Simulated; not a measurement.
## CdF2 monolayer (1T): optical mode 3 Eu to Bu single part against strain, fitted and tested on a withheld row

System: CdF2 monolayer (1T), 1 Cd and 2 F in the cell. From the study “CdF2 monolayer (1T) under uniaxial strain along the armchair direction, normal to a, with the width clamped”.

Method: DFT PBE, scalar-relativistic, plane waves, PAW; PAW set soft_1. Settings shared by all rows: cutoff 420 eV, 9×9×1 k-mesh. The width is clamped, so the contraction across the strain that a free sheet shows is left out. These are harmonic frequencies at zero temperature: anharmonic shifts, linewidths and thermal expansion are left out. The starting cell was built on a prototype and not taken from a measurement. Only the zone centre was solved, so an instability at another wavevector cannot show here. In a sheet the LO-TO splitting vanishes at the zone centre, so no such term is missing here.

Optical modes are counted from below at rest and tracked from member to member by their patterns, and modes that stay within 0.3 cm⁻¹ of each other stand once; the cell is clamped and the atoms are relaxed.

Computed values, one withheld:

| strain (%) | optical mode 3 Eu to Bu single part (cm⁻¹) |
| --- | --- |
| -3 | ? |
| -2 | 262.08 |
| -1 | 257.91 |
| 0 | 252.49 |
| 1 | 245.82 |
| 2 | 237.79 |
| 3 | 228.69 |
| 4 | 218.71 |
| 5 | 207.96 |

**Question.** Fit the rows given and predict the optical mode 3 Eu to Bu single part at strain = -3 %.

**Law.** A mode that keeps its pattern shifts smoothly with strain, linearly at first; a cubic holds the slope and its change. In symbols, ω = c0 + c1 x + c2 x² + c3 x³, x in %, with optical mode 3 Eu to Bu single part in cm⁻¹.

**Fit.** Least squares on 8 rows gives c0 = 252.514, c1 = -6.1476, c2 = -0.65284 and c3 = 0.019823.

| strain (%) | computed | fit | computed − fit |
| --- | --- | --- | --- |
| -2 | 262.08 | 262.039 | 0.041 |
| -1 | 257.91 | 257.989 | -0.079 |
| 0 | 252.49 | 252.514 | -0.024 |
| 1 | 245.82 | 245.733 | 0.087 |
| 2 | 237.79 | 237.766 | 0.024 |
| 3 | 228.69 | 228.731 | -0.041 |
| 4 | 218.71 | 218.747 | -0.037 |
| 5 | 207.96 | 207.933 | 0.027 |

At zero strain the mode shifts by -6.15 cm⁻¹, or -2.43 %, for each percent of strain.

**Prediction.** At strain = -3 % the law predicts 264.546 cm⁻¹. The computed value is 265.09 cm⁻¹, 0.544 above the prediction (0.2 % of it). The row lies beyond the fitted rows, so this is an extrapolation. The miss is 11 times the rms residual of the fit, 0.050.

Wall times in the study that this comes from, which may hold more runs than are used here (PBE, CdF2, 3 atoms, k-mesh 9×9×1, cutoff 420 eV), all on 4 threads of Arm Neoverse V2, shared host:

| run | runs | wall time |
| --- | --- | --- |
| cell relaxation | 3 | 2.9 to 8.9 s each |
| DFPT phonons | 9 | 21 to 34 s each |
| relaxation of atoms | 8 | 8.1 to 11 s each |

[Hosts, paths, dates, database ids (printed as entryN), source tags and the programs' standing remarks are cut or masked in the printed files.]
